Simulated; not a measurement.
# Gaps and decay in ZnCl2/SnS2 stacks, part 4 of 4

Aim: gap, minibands and decay constants of ZnCl2/SnS2 superlattices of several periods. The crystals are ZnCl2 1T layers and SnS2 1T layers, on a common net of side 3.68 Å (+2.2 % and +0.0 % against typed lattice constants near PBE's). Layer spacings come from each crystal relaxed along the normal on that net, and the joins take the mean spacing. The stacks are then relaxed. The first steps treat the bulk crystals alone.

PBE+D3(BJ) DFT, plane waves, PAW files (the session's first sound run).

So far, gap on path (eV): step 3 (the bulk crystal and its band edges, strain 0.0222, crystal ZnCl2 1T layers) 3.86; step 5 (band edges, strain 0, crystal SnS2 1T layers) 1.19; step 7 (band edges of the superlattice, atomic layers of each crystal 12×6) 1.53.

### 10. Band edges of the superlattice, atomic layers of each crystal 3×12

This step: PBE DFT, plane waves, PAW files.

Another period, with its own band edges.

Input file input.yaml:

```yaml
crystal:
  lattice:
    - [3.68, 0.0, 0.0]
    - [-1.84, 3.1869734859, 0.0]
    - [0.0, 0.0, 28.8694732242]
  atoms:
    - { symbol: Cl, position: [0.3333333333, 0.6666666667, 0.000134426] }
    - { symbol: Zn, position: [0.0, 0.0, 0.0458114948] }
    - { symbol: Cl, position: [0.6666666667, 0.3333333333, 0.0914885637] }
    - { symbol: S, position: [0.3333333333, 0.6666666667, 0.1953414062] }
    - { symbol: Sn, position: [0.0, 0.0, 0.246390825] }
    - { symbol: S, position: [0.6666666667, 0.3333333333, 0.2974565101] }
    - { symbol: S, position: [0.3333333333, 0.6666666667, 0.3945121533] }
    - { symbol: Sn, position: [0.0, 0.0, 0.4455434726] }
    - { symbol: S, position: [0.6666666667, 0.3333333333, 0.4965715493] }
    - { symbol: S, position: [0.3333333333, 0.6666666667, 0.5950514404] }
    - { symbol: Sn, position: [0.0, 0.0, 0.6460795171] }
    - { symbol: S, position: [0.6666666667, 0.3333333333, 0.6971108364] }
    - { symbol: S, position: [0.3333333333, 0.6666666667, 0.7941664796] }
    - { symbol: Sn, position: [0.0, 0.0, 0.8452321647] }
    - { symbol: S, position: [0.6666666667, 0.3333333333, 0.8962815835] }
kpoints:
  mp_grid: { grid: [8, 8, 2] }
  band_path: { path: [VBM, CBM], npoints: 24 }
scf:
  occupations: { method: fixed }
  max_iter: 120
hamiltonian:
  xc: pbe
output:
  eigenvalues: true
  write_potential: true
  write_density: true
  volumetric_format: npy
```

Started as:

```sh
$ dft run input.yaml --threads 4 --pin off --max-ram 8192MiB --backend cpu --events-out ev --progress --plain --runs-dir out
```

Numbers of over 12 decimals in the logs are rounded to 6 here.

The log of the run:

```text
[...]
Crystal: 15 atoms, lattice volume = 338.583 Å³
Basis set: ecut = 420 eV, 6589 PW (Γ)
Bands: 80, of which v1, the nominal top of the filled ones, is band 65 counted from 1 (64 counted from 0)
Symmetry: 12 space group operations
[...]
k-points: 20 of 128
[...]
SCF iter   1: F=—  HF=-36798.896177 eV  |F-HF|=—  |Δ(HF+E_count)|=         —  Δρ=1.22e-3  dr2=1.75e-2  ethr=1.77e-3  ⟨swp⟩=4.5  Hψ=5492  notcnv=0  defer=233
[...]
SCF iter   9: F=-36798.892068 eV  HF=-36798.892068 eV  |F-HF|=6.60e-8  |Δ(HF+E_count)|=   1.33e-8  Δρ=3.92e-6  dr2=4.05e-8  ethr=7.69e-11  ⟨swp⟩=12.4  Hψ=7345  notcnv=0
SCF 1 converged in 9 iterations: F = -36798.892068 eV  dr2 = 4.05e-8
[...]
SCF converged after 9 iterations
Free energy (F): -36798.892068 eV
[...]
Internal energy: -36798.892068 eV  (E = F + TS)
E sigma→0 (E₀):  -36798.892068 eV
Fermi energy:    6.042830 eV
[...]
--- Band table (eV; the first three rows and the last of 20) ---
  k-point 0: bands = [... 61 lower, 5.7289, 5.7615, 5.7615, 6.0030, 7.8707, 8.2899, 8.5575, 8.9357, ... 11 higher]
  k-point 1: bands = [... 61 lower, 5.7285, 5.7617, 5.7617, 5.9373, 7.9375, 8.1631, 8.6729, 8.8765, ... 11 higher]
  k-point 2: bands = [... 61 lower, 5.7584, 5.8343, 5.8815, 6.0428, 8.6068, 8.6866, 8.8114, 8.8972, ... 11 higher]
  k-point 19: bands = [... 61 lower, 5.3511, 5.4827, 5.6231, 5.7338, 8.0624, 8.2733, 8.5818, 8.7858, ... 11 higher]
```

Wall time 56 s (4 threads of Arm Neoverse V2, shared host); peak memory 1.1 GiB; 3.6 min of CPU time.

Numbers from this step:

| Item | Value |
| --- | --- |
| free energy | -36798.8921 eV |
| gap on the k-mesh | 1.373 eV |
| gap on path | 1.338 eV, by band count; negative where bands overlap |
| edge places on path | 0, 0.6856 1/A along the path |

The electronic bands at the labelled points (eV, zero at the Fermi level (highest filled level under fixed occupations); # counts the bands kept):

| point | #32 | #33 | #34 | #35 | #36 | #37 | #38 | #39 |
| --- | --- | --- | --- | --- | --- | --- | --- | --- |
| VBM | -0.43 | -0.36 | -0.21 | 0.03 | 2.72 | 2.76 | 2.78 | 2.81 |
| halfway | -0.43 | -0.33 | -0.26 | -0.19 | 1.89 | 2.07 | 2.27 | 2.40 |
| CBM | -0.60 | -0.56 | -0.41 | -0.32 | 1.36 | 1.47 | 1.52 | 1.65 |

The searched edges give 1.34 eV, under the 1.37 eV of the mesh, which misses an edge.

Between step 7 and this run (15 atoms and atomic layers of each crystal 3×12) the value for the gap on path moves from 1.53 eV to 1.34 eV.

### 11. Minibands and complex bands along the stacking, atomic layers of each crystal 3×12

This step: PBE DFT, plane waves, PAW files; complex bands by layer matching along the plane's normal.

The whole cell is now the period, so open channels are minibands and Im kz is the decay through the stack.

input.yaml: that of step 10 with these lines changed.

```diff
@@ -23,3 +23,2 @@
   mp_grid: { grid: [8, 8, 2] }
-  band_path: { path: [VBM, CBM], npoints: 24 }
 scf:
@@ -31,4 +30,6 @@
   eigenvalues: true
-  write_potential: true
-  write_density: true
-  volumetric_format: npy
+  transmission:
+    leads: [[0, 0]]
+    kpoints: [[0.0, 0.0], [-0.4635, 0.0]]
+    e_range: [-1.5, 2.84]
+    de: 0.06
```

The log of the run:

```text
[...]
Crystal: 15 atoms, lattice volume = 338.583 Å³
Basis set: ecut = 420 eV, 6589 PW (Γ)
Bands: 80, of which v1, the nominal top of the filled ones, is band 65 counted from 1 (64 counted from 0)
Symmetry: 12 space group operations
[...]
k-points: 20 of 128
[...]
SCF iter   1: F=—  HF=-36798.896177 eV  |F-HF|=—  |Δ(HF+E_count)|=         —  Δρ=1.22e-3  dr2=1.75e-2  ethr=1.77e-3  ⟨swp⟩=4.5  Hψ=5492  notcnv=0  defer=233
[...]
SCF iter   9: F=-36798.892068 eV  HF=-36798.892068 eV  |F-HF|=6.60e-8  |Δ(HF+E_count)|=   1.33e-8  Δρ=3.92e-6  dr2=4.05e-8  ethr=7.69e-11  ⟨swp⟩=12.4  Hψ=7345  notcnv=0
SCF 1 converged in 9 iterations: F = -36798.892068 eV  dr2 = 4.05e-8
[...]
transmission: 36 of 72 steps passed
transmission: 72 of 72 steps passed
SCF converged after 9 iterations
Free energy (F): -36798.892068 eV
[...]
Internal energy: -36798.892068 eV  (E = F + TS)
E sigma→0 (E₀):  -36798.892068 eV
Fermi energy:    6.042830 eV
[...]
--- Band table (eV; the first three rows and the last of 20) ---
  k-point 0: bands = [... 61 lower, 5.7289, 5.7615, 5.7615, 6.0030, 7.8707, 8.2899, 8.5575, 8.9357, ... 11 higher]
  k-point 1: bands = [... 61 lower, 5.7285, 5.7617, 5.7617, 5.9373, 7.9375, 8.1631, 8.6729, 8.8765, ... 11 higher]
  k-point 2: bands = [... 61 lower, 5.7584, 5.8343, 5.8815, 6.0428, 8.6068, 8.6866, 8.8114, 8.8972, ... 11 higher]
  k-point 19: bands = [... 61 lower, 5.3511, 5.4827, 5.6231, 5.7338, 8.0624, 8.2733, 8.5818, 8.7858, ... 11 higher]
--- Transmission ---
  basis      : 109 plane waves across, 36 finite elements along
  points     : 2, as listed
[...]
channels       : 0.000000e0 a spin
[...]
slowest decay  : 0.1640 /Å at (0.0000, 0.0000)
```

Run time: 18 s. Hardware: 4 threads; peak memory 1.1 GiB.

Numbers from this step:

| Item | Value |
| --- | --- |
| decay constant at the filling level, zone centre | 0.1640 Å⁻¹ |
| decay constant at the filling level, slowest listed point | 0.164 Å⁻¹ |

Lower lead, k parallel (0, 0); values up to 0.6243 1/Å, a degenerate pair printed once or twice; energies at which all values exceed this have no row. The Im kz of the slowest decaying states by energy, zero at the highest filled level on the SCF mesh:

| energy (eV) | decay 1 (Å⁻¹) | decay 2 (Å⁻¹) |
| --- | --- | --- |
| -1.380 | 0.0418 | - |
| -1.200 | - | - |
| -1.020 | 0.0310 | 0.595 |
| -0.780 | 0.0486 | 0.147 |
| -0.600 | 0.289 | - |
| -0.420 | 0.0435 | 0.140 |
| -0.180 | 0.0521 | 0.383 |
| 0.000 | 0.0560 | 0.509 |
| 0.180 | 0.114 | 0.579 |
| 0.420 | 0.147 | - |
| 0.600 | 0.161 | - |
| 0.780 | 0.168 | - |
| 1.020 | 0.169 | - |
| 1.200 | 0.164 | - |
| 1.380 | 0.151 | - |
| 1.620 | 0.116 | - |
| 1.800 | 0.0487 | - |
| 1.980 | 0.0461 | - |
| 2.220 | - | - |
| 2.400 | 0.0467 | - |
| 2.580 | - | - |
| 2.820 | 0.0268 | - |

Lower lead, k parallel (-0.4635, 0); values up to 0.6243 1/Å, a degenerate pair printed once or twice; energies at which all values exceed this have no row. The Im kz of the slowest decaying states by energy, zero at the highest filled level on the SCF mesh:

| energy (eV) | decay 1 (Å⁻¹) | decay 2 (Å⁻¹) | decay 3 (Å⁻¹) | decay 4 (Å⁻¹) |
| --- | --- | --- | --- | --- |
| -1.5000 | 0.143 | 0.198 | 0.276 | - |
| -1.2600 | 0.176 | 0.180 | 0.313 | - |
| -1.0200 | 0.135 | 0.137 | 0.293 | - |
| -0.7800 | 0.0394 | 0.122 | 0.217 | - |
| -0.4800 | 0.123 | 0.138 | 0.214 | - |
| -0.2400 | 0.207 | 0.219 | 0.242 | - |
| 0.0000 | 0.240 | 0.256 | 0.337 | - |
| 0.2400 | 0.257 | 0.263 | 0.399 | - |
| 0.4800 | 0.261 | 0.264 | 0.440 | - |
| 0.7200 | 0.249 | 0.265 | 0.470 | - |
| 1.0200 | 0.214 | 0.254 | 0.497 | - |
| 1.2600 | 0.146 | 0.229 | 0.512 | - |
| 1.5000 | 0.0450 | 0.148 | 0.524 | - |
| 1.7400 | 0.183 | 0.196 | 0.532 | - |
| 1.9800 | 0.243 | 0.245 | 0.537 | - |
| 2.2200 | 0.269 | 0.272 | 0.539 | - |
| 2.5200 | 0.283 | 0.294 | 0.539 | - |
| 2.7600 | 0.283 | 0.307 | 0.537 | 0.596 |

At the listed wavevectors the last open channel is at -0.06 eV and the next at +1.86 eV on the grid, wider than the gap, since narrow bands can fall between grid energies. At +0.66 eV, the grid energy nearest the filling level (the middle of the gap on the SCF mesh), the slowest state at the listed wavevectors decays with κ = 0.164 Å⁻¹, its amplitude falling by e over 6.1 Å.

### 12. Relaxing the interfaces, stack ZnCl2 6 / SnS2 6, atomic layers of each crystal 6×6

This step: PBE+D3(BJ) DFT, plane waves, PAW files.

System of this step: ZnCl2 (6) / SnS2 (6). The cell holds 12 atoms: 4 Cl, 2 Zn, 4 S and 2 Sn. Its edges and angles: a = 3.680 Å, b = 3.680 Å, c = 22.988 Å, α = 90.0°, β = 90.0°, γ = 120.0°. Regions: 0: ZnCl2, 6 atoms (4 Cl and 2 Zn); 1: SnS2, 6 atoms (4 S and 2 Sn). The structure's axis is c.

The stack is relaxed at a fixed cell, since the spacings at the joins were only estimated. The total length stays as laid.

Input file input.yaml:

```yaml
crystal:
  lattice:
    - [3.68, 0.0, 0.0]
    - [-1.84, 3.1869734859, 0.0]
    - [0.0, 0.0, 22.987808619]
  atoms:
    - { symbol: Cl, position: [0.3333333333, 0.6666666667, 0.0] }
    - { symbol: Zn, position: [0.0, 0.0, 0.0575328317] }
    - { symbol: Cl, position: [0.6666666667, 0.3333333333, 0.1150656633] }
    - { symbol: Cl, position: [0.3333333333, 0.6666666667, 0.2480466102] }
    - { symbol: Zn, position: [0.0, 0.0, 0.3055794419] }
    - { symbol: Cl, position: [0.6666666667, 0.3333333333, 0.3631122735] }
    - { symbol: S, position: [0.3333333333, 0.6666666667, 0.4914363231] }
    - { symbol: Sn, position: [0.0, 0.0, 0.5555794419] }
    - { symbol: S, position: [0.6666666667, 0.3333333333, 0.6197225607] }
    - { symbol: S, position: [0.3333333333, 0.6666666667, 0.7433897128] }
    - { symbol: Sn, position: [0.0, 0.0, 0.8075328317] }
    - { symbol: S, position: [0.6666666667, 0.3333333333, 0.8716759505] }
kpoints:
  mp_grid: { grid: [8, 8, 2] }
scf:
  occupations: { method: fixed }
  max_iter: 120
hamiltonian:
  xc: pbe
  dispersion: d3bj
output:
  eigenvalues: false
  forces: true
relax:
  f_tol: 0.02
  max_steps: 40
```

The log of the run:

```text
[...]
Crystal: 12 atoms, lattice volume = 269.602 Å³
Basis set: ecut = 420 eV, 5297 PW (Γ), exchange–correlation on 50×50×320 points (8 copies of the dense FFT grid, shifted against one another)
Bands: 64, of which v1, the nominal top of the filled ones, is band 52 counted from 1 (51 counted from 0)
Symmetry: 12 space group operations
[...]
k-points: 20 of 128
[...]
- { symbol: Cl, position: [0.333333, 0.666667, 0.247167] }
    - { symbol: Zn, position: [0, 0, 0.304601] }
    - { symbol: Cl, position: [0.666667, 0.333333, 0.361978] }
    - { symbol: S, position: [0.333333, 0.666667, 0.492164] }
    - { symbol: Sn, position: [0, 0, 0.556218] }
    - { symbol: S, position: [0.666667, 0.333333, 0.620303] }
    - { symbol: S, position: [0.333333, 0.666667, 0.742809] }
    - { symbol: Sn, position: [0, 0, 0.806894] }
    - { symbol: S, position: [0.666667, 0.333333, 0.870948] }
[...]
[key lines of the parts left out:]
SCF converged after 9 iterations
Free energy (F): -26624.592559 eV
Fermi energy:    5.138725 eV
```

The job ended after 11 s (4 threads; peak memory 0.89 GiB).

Step by step:

| step | energy less that of the first step (eV) | largest force component (eV/Å) |
| --- | --- | --- |
| 1 | 0.0000 | 0.0354 |
| 2 | 0.0134 | 0.0629 |
| 3 | -0.0011 | 0.0107 |

Relaxation step 2 was tried and not accepted.

The run keeps the 12 symmetry operations that it works with, so distortions that break them were not tested.

The atoms that moved most (Å):

| atom | dx | dy | dz | length |
| --- | --- | --- | --- | --- |
| Cl1 | 0.000 | 0.000 | 0.026 | 0.026 |
| Cl6 | 0.000 | 0.000 | -0.026 | 0.026 |
| Zn5 | 0.000 | 0.000 | -0.022 | 0.022 |
| Zn2 | 0.000 | 0.000 | 0.022 | 0.022 |
| Cl3 | 0.000 | 0.000 | 0.020 | 0.020 |
| Cl4 | 0.000 | 0.000 | -0.020 | 0.020 |
| S12 | 0.000 | 0.000 | -0.017 | 0.017 |
| S7 | 0.000 | 0.000 | 0.017 | 0.017 |

The largest force component on a free atom ends at 0.011 eV/Å.

### 13. Band edges of the superlattice, atomic layers of each crystal 6×6

This step: PBE DFT, plane waves, PAW files.

Another period, with its own band edges.

Input file input.yaml:

```yaml
crystal:
  lattice:
    - [3.68, 0.0, 0.0]
    - [-1.84, 3.1869734859, 0.0]
    - [0.0, 0.0, 22.987808619]
  atoms:
    - { symbol: Cl, position: [0.3333333333, 0.6666666667, 0.0011346066] }
    - { symbol: Zn, position: [0.0, 0.0, 0.0585110679] }
    - { symbol: Cl, position: [0.6666666667, 0.3333333333, 0.1159448941] }
    - { symbol: Cl, position: [0.3333333333, 0.6666666667, 0.2471673795] }
    - { symbol: Zn, position: [0.0, 0.0, 0.3046012056] }
    - { symbol: Cl, position: [0.6666666667, 0.3333333333, 0.3619776669] }
    - { symbol: S, position: [0.3333333333, 0.6666666667, 0.4921639357] }
    - { symbol: Sn, position: [0.0, 0.0, 0.5562181052] }
    - { symbol: S, position: [0.6666666667, 0.3333333333, 0.6203034427] }
    - { symbol: S, position: [0.3333333333, 0.6666666667, 0.7428088308] }
    - { symbol: Sn, position: [0.0, 0.0, 0.8068941683] }
    - { symbol: S, position: [0.6666666667, 0.3333333333, 0.8709483378] }
kpoints:
  mp_grid: { grid: [8, 8, 2] }
  band_path: { path: [VBM, CBM], npoints: 24 }
scf:
  occupations: { method: fixed }
  max_iter: 120
hamiltonian:
  xc: pbe
output:
  eigenvalues: true
  write_potential: true
  write_density: true
  volumetric_format: npy
```

The log of the run:

```text
[...]
Crystal: 12 atoms, lattice volume = 269.602 Å³
Basis set: ecut = 420 eV, 5297 PW (Γ)
Bands: 64, of which v1, the nominal top of the filled ones, is band 52 counted from 1 (51 counted from 0)
Symmetry: 12 space group operations
[...]
k-points: 20 of 128
[...]
--- Band table (eV; the first three rows and the last of 20) ---
  k-point 0: bands = [... 48 lower, 4.8842, 4.9561, 4.9709, 4.9709, 7.2372, 7.8966, 8.1554, 8.6244, ... 8 higher]
  k-point 1: bands = [... 48 lower, 4.8842, 4.9149, 4.9709, 4.9709, 7.2823, 7.7854, 8.2558, 8.5936, ... 8 higher]
  k-point 2: bands = [... 48 lower, 4.4511, 4.9668, 5.0438, 5.0833, 7.8749, 8.0586, 8.5307, 8.8021, ... 8 higher]
  k-point 19: bands = [... 48 lower, 4.0783, 4.3127, 4.6735, 4.8368, 7.4345, 7.8835, 9.0827, 9.2455, ... 8 higher]
[key lines of the parts left out:]
SCF converged after 8 iterations
Free energy (F): -26621.299195 eV
Fermi energy:    5.138708 eV
```

It took 32 s on 4 threads; peak memory 0.82 GiB; 2.1 min of CPU time.

The searched edges give 1.53 eV, as on the mesh.

### 14. Minibands and complex bands along the stacking, atomic layers of each crystal 6×6

This step: PBE DFT, plane waves, PAW files; complex bands by layer matching along the plane's normal.

The whole cell is now the period, so open channels are minibands and Im kz is the decay through the stack.

input.yaml: that of step 13 with these lines changed.

```diff
@@ -20,3 +20,2 @@
   mp_grid: { grid: [8, 8, 2] }
-  band_path: { path: [VBM, CBM], npoints: 24 }
 scf:
@@ -28,4 +27,6 @@
   eigenvalues: true
-  write_potential: true
-  write_density: true
-  volumetric_format: npy
+  transmission:
+    leads: [[0, 0]]
+    kpoints: [[0.0, 0.0], [-0.5, 0.0]]
+    e_range: [-1.5, 3.03]
+    de: 0.06
```

The log of the run:

```text
[...]
Crystal: 12 atoms, lattice volume = 269.602 Å³
Basis set: ecut = 420 eV, 5297 PW (Γ)
Bands: 64, of which v1, the nominal top of the filled ones, is band 52 counted from 1 (51 counted from 0)
Symmetry: 12 space group operations
[...]
k-points: 20 of 128
[...]
k-point 2: bands = [... 48 lower, 4.4511, 4.9668, 5.0438, 5.0833, 7.8749, 8.0586, 8.5307, 8.8021, ... 8 higher]
  k-point 19: bands = [... 48 lower, 4.0783, 4.3127, 4.6735, 4.8368, 7.4345, 7.8835, 9.0827, 9.2455, ... 8 higher]
--- Transmission ---
  basis      : 109 plane waves across, 29 finite elements along
  points     : 2, as listed
[...]
channels       : 0.000000e0 a spin
[...]
slowest decay  : 0.2209 /Å at (0.0000, 0.0000)
[key lines of the parts left out:]
SCF converged after 8 iterations
Free energy (F): -26621.299195 eV
Fermi energy:    5.138708 eV
```

It took 13 s on 4 threads; peak memory 0.82 GiB; 46 s of CPU time.

Lower lead, k parallel (0, 0); values up to 0.784 1/Å, a degenerate pair printed once or twice; energies at which all values exceed this have no row. Im kz of the slowest decaying states against energy, zero at the highest filled level on the SCF mesh:

| energy (eV) | decay 1 (Å⁻¹) | decay 2 (Å⁻¹) |
| --- | --- | --- |
| -1.380 | 0.0612 | 0.640 |
| -1.200 | 0.0395 | 0.676 |
| -1.020 | 0.0154 | 0.657 |
| -0.780 | 0.105 | 0.573 |
| -0.600 | 0.119 | 0.391 |
| -0.420 | 0.114 | 0.490 |
| -0.180 | 0.0238 | 0.400 |
| 0.000 | 0.142 | 0.597 |
| 0.180 | 0.176 | 0.672 |
| 0.420 | 0.202 | 0.730 |
| 0.600 | 0.214 | 0.760 |
| 0.780 | 0.221 | 0.782 |
| 1.020 | 0.223 | - |
| 1.200 | 0.220 | - |
| 1.380 | 0.212 | - |
| 1.620 | 0.193 | - |
| 1.800 | 0.168 | - |
| 1.980 | 0.121 | - |
| 2.220 | 0.0832 | - |
| 2.400 | 0.0996 | - |
| 2.580 | 0.0655 | - |
| 2.820 | 0.0494 | 0.760 |
| 3.000 | 0.0298 | 0.723 |

At the listed wavevectors the last open channel is at -0.72 eV and the next at +2.10 eV on the grid, wider than the gap, since narrow bands can fall between grid energies. At +0.78 eV, the grid energy nearest the filling level (the middle of the gap on the SCF mesh), the slowest state at the listed wavevectors decays with κ = 0.221 Å⁻¹, its amplitude falling by e over 4.5 Å.

### 15. A repeat with changed settings

This step: PBE DFT, plane waves, PAW files; complex bands by layer matching along the plane's normal; changed: total_charge = 1.

This run repeats an earlier one, its twin (the minibands run), with one setting changed (total_charge; files written aside). It is meant to test what a charged cell does.

input.yaml: that of step 14 with these lines changed.

```diff
@@ -32 +32,2 @@
     de: 0.06
+total_charge: 1
```

The log of the run:

```text
Error: inconsistent input (scf.occupations.method, magnetization): a σ = 0 step fill (method: fixed, or a smearing width below the step floor) cannot realise an odd electron count (103) without a locked total moment — the per-k integer fill puts the same N_el/2 bands in each spin channel; set magnetization.spin_polarized: true with magnetization.spin_locking.lock_magnetization: hard and an odd magnetization.initial_magnetization (the unpaired electron then fills one channel), or use a smearing method with a finite width, such as fermi_dirac
```

Run time: 0.05 s. Hardware: 4 threads; peak memory 0.084 GiB.

The program refused the input before any cycle.

The program's message: “Error: inconsistent input (scf.occupations.method, magnetization): a σ = 0 step fill (method: fixed, or a smearing width below the step floor) cannot realise an odd electron count (103) without a lock …”

### 16. What came out

```json
{
 "gap, 12+6 layers": "1.53 eV",
 "gap, 3+12 layers": "1.34 eV",
 "gap, 6+6 layers": "1.53 eV",
 "least decay at +0.78 eV, listed points, 12+6 layers": "0.252 Å⁻¹",
 "least decay at +0.66 eV, listed points, 3+12 layers": "0.164 Å⁻¹",
 "least decay at +0.78 eV, listed points, 6+6 layers": "0.221 Å⁻¹"
}
```

The gap is smallest for 3+12 layers and largest for 12+6, a spread of 0.20 eV (1.34 to 1.53 eV). Both layers differ between these two. Thickening the first crystal alone, from 6 to 12 planes, takes the gap from 1.53 to 1.53 eV. A semilocal functional narrows gaps.

[Logs are printed without paths, hosts, clocks, repeated set-up lines and the standing remarks that a program may print on its own settings, such as how far it seeks lower states.]

[Hosts, paths, dates, database ids (printed as entryN), source tags and the programs' standing remarks are cut or masked in the printed files.]
